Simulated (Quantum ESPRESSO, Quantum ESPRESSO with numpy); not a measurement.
# Cu3TeBr (invented, antiperovskite type): Seebeck coefficient, 600 K against p-type doping, fitted and tested on a withheld row

System: Cu3TeBr (invented, antiperovskite type), 1 Br, 1 Te and 3 Cu in the cell, space group Pm-3m. Cell as run: a = 4.966, b = 4.966, c = 4.966 Å, angles 90.0, 90.0, 90.0°, 5 atoms. From the study “Carriers in Cu3TeBr (invented, antiperovskite type)”.

Method: DFT PBE, scalar-relativistic, plane waves, SG15 norm-conserving pseudopotentials (Quantum ESPRESSO 7.5). Settings shared by all rows: cutoff 80 Ry. At 300 K and 1e18 cm⁻³ the holes give a Lorenz number of 2.17e-8 V²/K², against 1.86e-8 for one parabolic band: non-parabolic or further bands raise it, and so does an edge that the interpolation resolves poorly, so the value is rough. At 300 K and 1e18 cm⁻³ the electrons give a Lorenz number of 2.20e-8 V²/K², against 1.86e-8 for one parabolic band: non-parabolic or further bands raise it, and so does an edge that the interpolation resolves poorly, so the value is rough. Semilocal functionals usually give gaps that are too small, and light masses that are too light along with them. Spin–orbit coupling is left out, which can shift and split bands of the heavier elements.

Mean of the diagonal.

Computed values, one withheld:

```tsv
p-type doping (cm⁻³)	Seebeck coefficient, 600 K (μV/K)
1.000e17	1016.6
1.000e18	819.0
3.000e18	?
1.000e19	620.7
3.000e19	526.3
1.000e20	423.6
3.000e20	331.6
1.000e21	235.6
```

**Question.** Fit the rows given and predict the Seebeck coefficient, 600 K at p-type doping = 3.000e18 cm⁻³.

**Law.** For a non-degenerate semiconductor the Seebeck coefficient moves by (k/e) ln 10 = 198 μV/K for each decade of carriers, a straight line in log10 n. Only rows with |S| over 200 μV/K (a picked bound, near the onset of degeneracy) and past any maximum of |S| are used. In symbols, S = c0 + c1 log10 n, with Seebeck coefficient, 600 K in μV/K.

**Fit.** Least squares on 7 rows: the means are 19.2791 for log10 n and 567.629 for the value; the sums about the means are Sxx = 11.8636 and Sxy = -2325.73. So c1 = Sxy/Sxx = -196.039 and c0 = 567.629 − c1 × 19.2791 = 4347.09.

```tsv
p-type doping (cm⁻³)	log10 n	computed	fit	computed − fit
1.000e17	17	1016.6	1014.43	2.17
1.000e18	18	819.0	818.39	0.61
1.000e19	19	620.7	622.35	-1.65
3.000e19	19.477	526.3	528.84	-2.54
1.000e20	20	423.6	426.31	-2.71
3.000e20	20.477	331.6	332.80	-1.20
1.000e21	21	235.6	230.27	5.33
```

The slope is -196 μV/K a decade, 99 % of the non-degenerate 198.

**Prediction.** At p-type doping = 3.000e18 cm⁻³, log10 n = 18.477, so the law predicts 724.88 μV/K. The computed value is 724.4 μV/K, 0.48 below the prediction (0.1 % of it). The row lies between fitted rows, so this is an interpolation. The miss is smaller than the rms residual of the fit, 2.71.

Wall times in the study that this comes from, which may hold more runs than are used here (Quantum ESPRESSO's pw.x, PBE, Cu3TeBr, 5 atoms, cutoff 80 Ry), all on 4 MPI ranks of Arm Neoverse V2, shared host:

| run | k-mesh | dense mesh | runs | wall time |
| --- | --- | --- | --- | --- |
| SCF | 4×4×4 | – | 1 | 64 s |
| cell relaxation | 6×6×6 | – | 1 | 17 min |
| SCF | 6×6×6 | – | 1 | 62 s |
| states at fixed density | 10×10×10 | 10×10×10 | 1 | 2.7 min |
| bands at fixed density | – | – | 4 | 55 s to 10 min each |

Each time is that of one step. Some steps read the files of earlier runs, which need not all be listed here.

[Launcher and loader lines and one remark on files are left out of these logs.]

[Logs are printed without paths, hosts, clocks, repeated set-up lines and the standing remarks that a program may print on its own settings, such as how far it seeks lower states.]

[Hosts, paths, dates, database ids (printed as entryN), source tags and the programs' standing remarks are cut or masked in the printed files.]
